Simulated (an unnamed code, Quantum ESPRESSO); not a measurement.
**AlP (001), zinc blende: a film clamped to its substrate**

A thin film takes the in-plane lattice of its substrate and is free along the normal. How do the free axis and the stress follow the misfit? The strained cell has c along the film normal; unstrained it is a = 3.8662 Å, b = 3.8662 Å, c = 5.4676 Å, α = 90.00°, β = 90.00°, γ = 90.00°, with 4 atoms.

Calculated with Quantum ESPRESSO 7.5, PBEsol, GBRV 1.5 ultrasoft potentials, cutoff 680 eV, Fermi–Dirac smearing 0.02 eV, k-mesh 7×7×5, no spin polarisation, no spin-orbit coupling.

Relaxed positions at 0 %:

```
atom       x       y       z
   P  0.5000  0.0000  0.7500
   P  0.0000  0.5000  0.2500
  Al  0.0000  0.0000  0.0000
  Al  0.5000  0.5000  0.5000
```

| ε∥ (%) | a (Å) | c (Å) | ε⊥ (%) | σ (GPa, tension positive) |
| --- | --- | --- | --- | --- |
| −3 | 3.7502 | 5.6297 | 2.963 | −4.21 |
| −1 | 3.8276 | 5.5222 | 0.998 | −1.34 |
| 0 | 3.8662 | 5.4674 | −0.004 | −0.02 |
| 1 | 3.9049 | 5.4095 | −1.063 | 1.20 |
| 2 | 3.9435 | 5.3508 | −2.137 | 2.35 |
| 3 | 3.9822 | 5.2904 | −3.242 | 3.43 |

**Question.** Fit both responses and give the free strain and the stress at −2 %, a row left out above.

Least squares with y = y0 + y1 ε + y2 ε² (ε in %) gives ε⊥ = −0.013 + (−1.0338) ε + (−0.0141) ε² and σ = −0.03 + (1.272) ε + (−0.040) ε² GPa. The linear terms put the ratio of free to applied strain at −1.034 and the biaxial modulus at 127 GPa.

At −2 % the free strain comes out as 1.998 %. The run itself gives 1.991 %, so the estimate misses by 0.007 %; the fitted rows themselves lie up to 0.009 % off the law.

The stress comes out as −2.73 GPa. The run itself gives −2.73 GPa, so the estimate misses by 0.00 GPa, a rounding's worth.

For a cubic crystal strained in (001), ε⊥/ε∥ = −R with R = 2C12/C11, the modulus is C11 + C12 − 2C12²/C11 = C11(1 + R/2 − R²/2), so C11 = 130 GPa and C12 = 67 GPa.

The negative ε² term means that the crystal stiffens in compression and softens in tension.

The same fit over all rows at other levels or in other programs gives the strain ratio = −1.039 with PBEsol (unnamed code).

Wall times in the study that this comes from, which may hold more runs than are used here (PBEsol, AlP), on shared hosts:

| program | run | atoms | k-mesh | cutoff | hardware | runs | wall time |
| --- | --- | --- | --- | --- | --- | --- | --- |
| unnamed code | cell relaxation | 2 | 9×9×9 | 600 eV | 4 threads of Arm Neoverse V1 | 1 | 2.6 s |
| unnamed code | cell relaxation and bands | 4 | 7×7×5 | 600 eV | 4 threads of Arm Neoverse V1 | 7 | 7.5 to 9 s each |

[Logs are printed without paths, hosts, clocks, repeated set-up lines and the standing remarks that a program may print on its own settings, such as how far it seeks lower states.]
